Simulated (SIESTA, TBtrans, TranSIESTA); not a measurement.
## Transport through 5 layers of W in Cu(111), on the host's in-plane sites (relaxed at zero bias, lead layers held)

A study of how the conductance of 5 layers of W in Cu(111), on the host's in-plane sites (relaxed at zero bias, lead layers held) changes with the level of theory. The current runs along the third cell vector; the first and last atoms are layers of the leads.

Main program and level: SIESTA 5.4.2, TranSIESTA 5.4.2 and TBtrans 5.4.2; PBE, numerical atomic orbitals (DZP), PseudoDojo norm-conserving files converted to PSML; other levels are named step by step, in the first sound run; inputs show where later runs differ.

In doubt: a PseudoDojo file used here is known to give poor structures and forces, which bears on pressures, cells, forces and phonons.

## (1) Starting point

The cell holds 18 atoms: 13 Cu and 5 W. Cell: a = 2.574 Å, b = 2.574 Å, c = 41.333 Å, α = 90.0°, β = 90.0°, γ = 60.0°. Regions: left electrode layer, 3 atoms (3 Cu); scattering region, 12 atoms (7 Cu and 5 W); right electrode layer, 3 atoms (3 Cu). The structure's axis is c.

## (2) Relaxation with the leads held

The cell was put together by a script, and a conductance hangs on how the channel binds, so the channel relaxes first, in a cell of fixed length. The input lists the atoms that are held; the electrode layers are among them, since they must match the electrode run.

File RELAX.fdf:

```
SystemLabel RELAX
NumberOfAtoms 18
NumberOfSpecies 2
%block ChemicalSpeciesLabel
  1 29 Cu
  2 74 W
%endblock ChemicalSpeciesLabel
LatticeConstant 1.0 Ang
%block LatticeVectors
  2.573869 0.000000 0.000000
  1.286934 2.229036 0.000000
  0.000000 0.000000 41.332790
%endblock LatticeVectors
AtomicCoordinatesFormat Ang
%block AtomicCoordinatesAndAtomicSpecies
  0.000000 0.000000 1.050777 1
  1.286934 0.743012 3.152332 1
  2.573869 1.486024 5.253887 1
  0.000000 0.000000 7.355442 1
  1.286934 0.743012 9.456997 1
  2.573869 1.486024 11.558552 1
  0.000000 0.000000 14.010587 2
  1.286934 0.743012 16.813103 2
  2.573869 1.486024 19.615618 2
  0.000000 0.000000 22.418133 2
  1.286934 0.743012 25.220648 2
  2.573869 1.486024 27.672683 1
  0.000000 0.000000 29.774238 1
  1.286934 0.743012 31.875793 1
  2.573869 1.486024 33.977348 1
  0.000000 0.000000 36.078903 1
  1.286934 0.743012 38.180458 1
  2.573869 1.486024 40.282013 1
%endblock AtomicCoordinatesAndAtomicSpecies
XC.Functional GGA
XC.Authors PBE
PAO.BasisSize DZP
PAO.EnergyShift 0.01 Ry
PAO.SplitNorm 0.15
Mesh.Cutoff 250 Ry
ElectronicTemperature 800 K
Spin non-polarized
MaxSCFIterations 70
SCF.MustConverge true
SCF.DM.Tolerance 0.001
SCF.H.Tolerance 0.01 eV
SCF.Mixer.Method Pulay
SCF.Mixer.Weight 0.05
SCF.Mixer.History 10
WriteMullikenPop 1
%block kgrid.MonkhorstPack
  6 0 0 0.0
  0 6 0 0.0
  0 0 2 0.0
%endblock kgrid.MonkhorstPack
Diag.ParallelOverK true
MD.TypeOfRun Broyden
MD.Steps 16
MD.MaxForceTol 0.08 eV/Ang
MD.MaxDispl 0.15 Ang
Geometry.Must.Converge false
WriteForces true
WriteMDXmol true
%block Geometry.Constraints
  atom [1 -- 3]
  atom [16 -- 18]
%endblock Geometry.Constraints
```

Started as:

```sh
$ OMP_NUM_THREADS=1 mpirun -n 4 siesta RELAX.fdf > relax.out
```

The log of the run:

```text
[set-up: chosen lines alone; mixer, timer, moment and ruler lines and repeats of a warning are left out throughout]
                           *  WELCOME TO SIESTA  *
reinit: Reading from file RELAX.fdf
reinit: System Label: RELAX
Semicore shell(s) with  8 electrons included in the valence for Cu
Semicore shell(s) with  8 electrons included in the valence for W
%block PAO.Basis                 # Define Basis set
# WARNING: This information might be incomplete!
Cu                    5                    # Species label, number of l-shells
 n=3   0   1                         # n, l, Nzeta
   2.152
   1.000
 n=4   0   2                         # n, l, Nzeta
   6.292      4.520
   1.000      1.000
 n=3   1   1                         # n, l, Nzeta
   2.384
   1.000
 n=4   1   1                         # n, l, Nzeta
   6.292
   1.000
 n=3   2   2                         # n, l, Nzeta
   4.057      2.474
   1.000      1.000
W                     5                    # Species label, number of l-shells
 n=5   0   1                         # n, l, Nzeta
   2.777
   1.000
 n=6   0   2                         # n, l, Nzeta
   6.681      4.937
   1.000      1.000
 n=5   1   1                         # n, l, Nzeta
   3.293
   1.000
 n=6   1   1                         # n, l, Nzeta
   6.681
   1.000
 n=5   2   2                         # n, l, Nzeta
   5.647      3.913
   1.000      1.000
%endblock PAO.Basis
siesta: System type = bulk
initatomlists: Number of atoms, orbitals, and projectors:     18   342   394
redata: Spin configuration                          = none
redata: Mesh Cutoff                                 =   250.0000 Ry
redata: Max. number of SCF Iter                     =       70
Total number of electrons:   317.000000
siesta: k-grid: Number of k-points = 46
  [ 1 -- 3 ]
  [ 16 -- 18 ]
                        Begin Broyden opt. move =      0
Attempting to read DM from file... Failed...
InitMesh: MESH = 24 x 24 x 400 = 230400
InitMesh: Mesh cutoff (required, used) =   250.000   258.841 Ry
[...]
iscf     Eharris(eV)        E_KS(eV)     FreeEng(eV)     dDmax    Ef(eV) dHmax(eV)
   scf:    1     3872.802929   -50325.332393   -50325.962977  2.837232  2.923504**********
   scf:    2  2648353.976767   743265.201469   743265.167919493.700578-16.366266**********
   scf:    3  -213696.982540   -43238.433766   -43238.547517494.135508  0.792447**********
   scf:    4   -49493.948282   -48713.349624   -48713.429435 10.228251  2.203104**********
   scf:    5   -77607.126801   -64798.992779   -64799.124165  1.239841  1.947210**********
   scf:    6   -76497.361217   -76044.303494   -76044.524084  2.529398  0.656182287.384139
   scf:    7   -20151.272384   -59296.480335   -59297.034698  2.539229  1.078691**********
   scf:    8   -54226.024664   -57295.469095   -57296.052904  0.317754  1.134898**********
   scf:    9   -55783.518710   -56900.832141   -56901.475541  0.559950  1.072819**********
   scf:   10   -60381.955102   -58723.054320   -58723.780019  0.288627  0.905034**********
   scf:   11   -62817.407127   -60822.367987   -60823.049915  0.281036  0.662263**********
   scf:   12   -79361.775166   -77158.546555   -77158.768691  2.624261  0.166551153.308874
[... 402 or more further cycles, with the geometry moves between them ...]
   scf:    8   -77352.108082   -77350.391917   -77350.590019  0.005685 -1.731402 53.037807
   scf:    9   -77362.888132   -77367.728533   -77367.913468  0.071366 -1.709629  5.761672
   scf:   10   -77367.770186   -77368.001820   -77368.189440  0.008407 -1.712858  3.279881
   scf:   11   -77365.963758   -77367.247661   -77367.437915  0.010655 -1.715772 11.391109
   scf:   12   -77367.682980   -77368.040974   -77368.227245  0.018250 -1.710127  2.053940
   scf:   13   -77367.944084   -77368.046772   -77368.234267  0.005485 -1.710409  1.678209
   scf:   14   -77368.033147   -77368.067120   -77368.253845  0.003912 -1.708991  0.836257
   scf:   15   -77368.063505   -77368.071231   -77368.258431  0.001817 -1.708292  0.484177
   scf:   16   -77368.073033   -77368.072548   -77368.259661  0.000465 -1.707779  0.124522
   scf:   17   -77368.070665   -77368.072123   -77368.259136  0.000763 -1.707292  0.306374
   scf:   18   -77368.072735   -77368.072695   -77368.259797  0.000302 -1.707363  0.035026
   scf:   19   -77368.072679   -77368.072691   -77368.259806  0.000071 -1.707383  0.004630
SCF Convergence by DM+H criterion
max |DM_out - DM_in|         :     0.0000705564
max |H_out - H_in|      (eV) :     0.0046299428
SCF cycle converged after 19 iterations
[...]
siesta: E_KS(eV) =           -77368.0727
[...]
Max    0.059584    constrained
[...]
outcoor: Relaxed atomic coordinates (Ang):
[...]
siesta: Final energy (eV):
siesta:  Band Struct. =  -11355.669310
siesta:       Kinetic =   33543.583405
siesta:       Hartree =   73699.067429
siesta:         Edftu =       0.000000
siesta:       Eso     =       0.000000
siesta:    Ext. field =       0.000000
siesta:         Exch. =   -9938.663976
siesta:         Corr. =    -568.254771
siesta:     Bulk bias =       0.000000
siesta:   Exch.-corr. =  -10506.918747
siesta:  Ion-electron = -182209.975943
siesta:       Ion-ion =    8106.171165
siesta:       Ekinion =       0.000000
siesta: D3 dispersion =       0.000000
siesta:         Total =  -77368.072691
siesta:         Fermi =      -1.707383
siesta: Atomic forces (eV/Ang):
siesta:      1    0.000003    0.000002    0.006232
siesta:      2    0.000002    0.000001    0.006211
siesta:      3   -0.000017   -0.000009    0.362354
siesta:      4    0.000018    0.000012   -0.056515
siesta:      5    0.000018    0.000010    0.024151
siesta:      6   -0.000010   -0.000006   -0.007563
siesta:      7   -0.000023   -0.000013   -0.013967
siesta:      8   -0.000049   -0.000033    0.010726
siesta:      9   -0.000112   -0.000064    0.006388
siesta:     10    0.000047    0.000027    0.013857
siesta:     11   -0.000131   -0.000075   -0.030379
siesta:     12    0.000032    0.000020    0.026128
siesta:     13    0.000001   -0.000000   -0.059584
siesta:     14   -0.000006   -0.000003   -0.032288
siesta:     15    0.000001   -0.000001   -0.036309
siesta:     16    0.000008    0.000005   -0.191189
siesta:     17   -0.000001   -0.000001    0.007221
siesta:     18   -0.000004   -0.000001   -0.004153
siesta: ----------------------------------------
siesta:    Tot   -0.000221   -0.000130    0.031320
[...]
WARNING: BASIS_ENTHALPY and BASIS_HARRIS_ENTHALPY files are deprecated. They will be removed in future releases.
[...]
Mulliken Atomic Populations:
Atom #   charge [q] valence [e]  Species
     1    -0.000362   19.000362  Cu
     2    -0.016502   19.016502  Cu
     3     0.006956   18.993044  Cu
     4     0.008773   18.991227  Cu
     5     0.019146   18.980854  Cu
     6    -0.110748   19.110748  Cu
     7     0.086949   13.913051  W
     8     0.008888   13.991112  W
     9    -0.006794   14.006794  W
    10     0.009202   13.990798  W
    11     0.086184   13.913816  W
    12    -0.108656   19.108656  Cu
    13     0.021757   18.978243  Cu
    14    -0.000653   19.000653  Cu
    15     0.004580   18.995420  Cu
    16    -0.002859   19.002859  Cu
    17    -0.006646   19.006646  Cu
    18     0.000786   18.999214  Cu
--------------------
 Total     0.000000
[...]
Job completed
Job completed
```

Elapsed: 19 min, on 4 MPI ranks of Arm Neoverse V1, shared host; peak memory 0.97 GiB.

The steps of the relaxation:

| step | energy less that of the first step (eV) |
| --- | --- |
| 1 | 0.0000 |
| 2 | -0.0386 |
| 3 | -0.2896 |
| 4 | -0.2699 |
| 5 | -0.4681 |
| 6 | -0.5319 |
| 7 | -0.5721 |
| 8 | -0.5973 |
| 9 | -0.6135 |
| 10 | -0.6381 |
| 11 | -0.6631 |
| 12 | -0.6623 |
| 13 | -0.6714 |
| 14 | -0.6783 |

The atoms that moved most (Å):

| atom | dx | dy | dz | length |
| --- | --- | --- | --- | --- |
| Cu12 | 0.000 | 0.000 | -0.504 | 0.504 |
| Cu6 | 0.000 | 0.000 | 0.502 | 0.502 |
| W7 | 0.000 | 0.000 | 0.443 | 0.443 |
| W11 | 0.000 | 0.000 | -0.441 | 0.441 |
| Cu5 | 0.000 | 0.000 | 0.354 | 0.354 |
| Cu13 | 0.000 | 0.000 | -0.348 | 0.348 |
| W10 | 0.000 | 0.000 | -0.215 | 0.215 |
| W8 | 0.000 | 0.000 | 0.212 | 0.212 |

The relaxed structure:

```xyz
18
Lattice="2.5739 0.0000 0.0000 1.2869 2.2290 0.0000 0.0000 0.0000 41.3328" Properties=species:S:1:pos:R:3 pbc="T T T"
Cu    0.0000    0.0000    1.0508
Cu    1.2869    0.7430    3.1523
Cu    2.5739    1.4860    5.2539
Cu    0.0000    0.0000    7.5482
Cu    1.2870    0.7430    9.8110
Cu    2.5739    1.4860   12.0608
W     0.0000    0.0000   14.4531
W     1.2869    0.7430   17.0251
W     2.5739    1.4860   19.6138
W     0.0000    0.0000   22.2036
W     1.2870    0.7431   24.7800
Cu    2.5739    1.4860   27.1690
Cu    0.0000    0.0000   29.4260
Cu    1.2869    0.7430   31.6689
Cu    2.5739    1.4860   33.8922
Cu    0.0000    0.0000   36.0789
Cu    1.2869    0.7430   38.1805
Cu    2.5739    1.4860   40.2820
```

This step gave:

```
free energy                            : -77368.2598 eV
Fermi energy                           : -1.707 eV
orbitals                               : 342
largest force component on a free atom : 0.05958 eV/Å
geometry steps                         : 15
```

The path lists 14 of the run's 15 geometries; the energy of the last one is missing from the table. From the first geometry to the last the energy changes by -0.689 eV.

## (3) One principal layer of the lead

This step: PBE, numerical atomic orbitals (DZP), PseudoDojo norm-conserving files converted to PSML; periodic bulk run (SIESTA 5.4.2).

System of this step: principal layer of the lead. It takes space group Fm-3m (No. 225, cubic). The conventional cell has a = 3.640 Å, b = 3.640 Å, c = 3.640 Å, α = 90.00°, β = 90.00°, γ = 90.00°. Cu has 12 Cu at 2.57 Å nearest.

The half-infinite leads enter through self-energies, which come from the Hamiltonian of one bulk principal layer. This run also gives the lead's Fermi level, to which the junction is matched.

File ELEC.fdf:

```
SystemLabel ELEC
NumberOfAtoms 3
NumberOfSpecies 2
%block ChemicalSpeciesLabel
  1 29 Cu
  2 74 W
%endblock ChemicalSpeciesLabel
LatticeConstant 1.0 Ang
%block LatticeVectors
  2.573869 0.000000 0.000000
  1.286934 2.229036 0.000000
  0.000000 0.000000 6.304665
%endblock LatticeVectors
AtomicCoordinatesFormat Ang
%block AtomicCoordinatesAndAtomicSpecies
  0.000000 0.000000 1.050777 1
  1.286934 0.743012 3.152332 1
  2.573869 1.486024 5.253887 1
%endblock AtomicCoordinatesAndAtomicSpecies
XC.Functional GGA
XC.Authors PBE
PAO.BasisSize DZP
PAO.EnergyShift 0.01 Ry
PAO.SplitNorm 0.15
Mesh.Cutoff 300 Ry
ElectronicTemperature 300 K
Spin non-polarized
MaxSCFIterations 200
SCF.MustConverge true
SCF.DM.Tolerance 0.0001
SCF.H.Tolerance 0.001 eV
SCF.Mixer.Method Pulay
SCF.Mixer.Weight 0.05
SCF.Mixer.History 10
WriteMullikenPop 1
%block kgrid.MonkhorstPack
  10 0 0 0.0
  0 10 0 0.0
  0 0 16 0.0
%endblock kgrid.MonkhorstPack
Diag.ParallelOverK true
TS.HS.Save true
TS.DE.Save true
```

Started as:

```sh
$ OMP_NUM_THREADS=1 mpirun -n 4 siesta ELEC.fdf > dzp.lead.out
```

The log of the run:

```text
[set-up: chosen lines alone; mixer, timer, moment and ruler lines and repeats of a warning are left out throughout]
                           *  WELCOME TO SIESTA  *
reinit: Reading from file ELEC.fdf
reinit: System Label: ELEC
Semicore shell(s) with  8 electrons included in the valence for Cu
Semicore shell(s) with  8 electrons included in the valence for W
%block PAO.Basis                 # Define Basis set
# WARNING: This information might be incomplete!
Cu                    5                    # Species label, number of l-shells
 n=3   0   1                         # n, l, Nzeta
   2.152
   1.000
 n=4   0   2                         # n, l, Nzeta
   6.292      4.520
   1.000      1.000
 n=3   1   1                         # n, l, Nzeta
   2.384
   1.000
 n=4   1   1                         # n, l, Nzeta
   6.292
   1.000
 n=3   2   2                         # n, l, Nzeta
   4.057      2.474
   1.000      1.000
W                     5                    # Species label, number of l-shells
 n=5   0   1                         # n, l, Nzeta
   2.777
   1.000
 n=6   0   2                         # n, l, Nzeta
   6.681      4.937
   1.000      1.000
 n=5   1   1                         # n, l, Nzeta
   3.293
   1.000
 n=6   1   1                         # n, l, Nzeta
   6.681
   1.000
 n=5   2   2                         # n, l, Nzeta
   5.647      3.913
   1.000      1.000
%endblock PAO.Basis
siesta: System type = bulk
initatomlists: Number of atoms, orbitals, and projectors:      3    57    54
redata: Spin configuration                          = none
redata: Mesh Cutoff                                 =   300.0000 Ry
redata: Max. number of SCF Iter                     =      200
Total number of electrons:    57.000000
siesta: k-grid: Number of k-points = 860
Attempting to read DM from file... Failed...
InitMesh: MESH = 24 x 24 x 72 = 41472
InitMesh: Mesh cutoff (required, used) =   300.000   320.398 Ry
[...]
iscf     Eharris(eV)        E_KS(eV)     FreeEng(eV)     dDmax    Ef(eV) dHmax(eV)
   scf:    1   -15344.131937   -15433.377579   -15433.385290  1.852031  3.752233 26.736284
   scf:    2   -15457.492676   -15445.823510   -15445.830769  0.358534  2.918923 22.424273
   scf:    3   -15483.107431   -15474.978180   -15474.980257  1.241837 -0.849146  0.224823
   scf:    4   -15474.995008   -15474.990156   -15474.992374  0.023111 -0.817094  0.262112
   scf:    5   -15474.980132   -15474.987189   -15474.989606  0.070566 -0.986134  0.273293
   scf:    6   -15474.995264   -15474.992288   -15474.994626  0.016340 -0.992355  0.074581
   scf:    7   -15474.987157   -15474.990872   -15474.993134  0.008142 -1.040005  0.177979
   scf:    8   -15474.993247   -15474.992580   -15474.994893  0.005737 -1.014231  0.011071
mix: Pulay -- inversion failed, > SVD [rank/size] 4 / 7
   scf:    9   -15474.992582   -15474.992583   -15474.994900  0.000868 -1.014512  0.002954
   scf:   10   -15474.992583   -15474.992583   -15474.994900  0.000024 -1.014362  0.002208
   scf:   11   -15474.992583   -15474.992583   -15474.994900  0.000024 -1.014256  0.002043
   scf:   12   -15474.992583   -15474.992583   -15474.994900  0.000310 -1.012719  0.000623
   scf:   13   -15474.992583   -15474.992584   -15474.994899  0.000277 -1.013174  0.003967
   scf:   14   -15474.992583   -15474.992583   -15474.994900  0.000167 -1.012782  0.000613
   scf:   15   -15474.992583   -15474.992583   -15474.994900  0.000033 -1.012716  0.000002
SCF Convergence by DM+H criterion
max |DM_out - DM_in|         :     0.0000325302
max |H_out - H_in|      (eV) :     0.0000022300
SCF cycle converged after 15 iterations
[...]
siesta: E_KS(eV) =           -15474.9926
[...]
Max    0.000018    constrained
[...]
siesta: Final energy (eV):
siesta:  Band Struct. =   -2094.296910
siesta:       Kinetic =    7095.382599
siesta:       Hartree =    4651.602925
siesta:         Edftu =       0.000000
siesta:       Eso     =       0.000000
siesta:    Ext. field =       0.000000
siesta:         Exch. =   -1806.920002
siesta:         Corr. =     -95.827488
siesta:     Bulk bias =       0.000000
siesta:   Exch.-corr. =   -1902.747491
siesta:  Ion-electron =  -16525.326271
siesta:       Ion-ion =   -8793.904346
siesta:       Ekinion =       0.000000
siesta: D3 dispersion =       0.000000
siesta:         Total =  -15474.992583
siesta:         Fermi =      -1.012716
[...]
WARNING: BASIS_ENTHALPY and BASIS_HARRIS_ENTHALPY files are deprecated. They will be removed in future releases.
[...]
Mulliken Atomic Populations:
Atom #   charge [q] valence [e]  Species
     1    -0.000000   19.000000  Cu
     2     0.000000   19.000000  Cu
     3    -0.000000   19.000000  Cu
--------------------
 Total     0.000000
[...]
Job completed
Job completed
```

Elapsed: 15 s, on 4 MPI ranks; peak memory 0.66 GiB.

This step gave:

```
free energy                                    : -15474.9949 eV
Fermi energy                                   : -1.013 eV
orbitals                                       : 57
largest coupling past the next principal layer : 0 eV
```

SIESTA lists orbital radii in bohr. The longest on the lead's atoms, 6.29 bohr, is 3.33 Å, so two such orbitals overlap up to 6.66 Å; the nearest atoms of layers two apart are 8.54 Å apart. The projectors of the pseudopotentials let the Hamiltonian reach a little farther than the overlap.

A principal layer may touch only the next one. The stored Hamiltonian has no element past the next layer.

(Continued in part 2 of 3.)

[Logs are printed without paths, hosts, clocks, repeated set-up lines and the standing remarks that a program may print on its own settings, such as how far it seeks lower states.]

[Hosts, paths, dates, database ids (printed as entryN), source tags and the programs' standing remarks are cut or masked in the printed files.]

[The hand estimate by Mott's formula is printed only where it lies within 25 % of the full integral.]
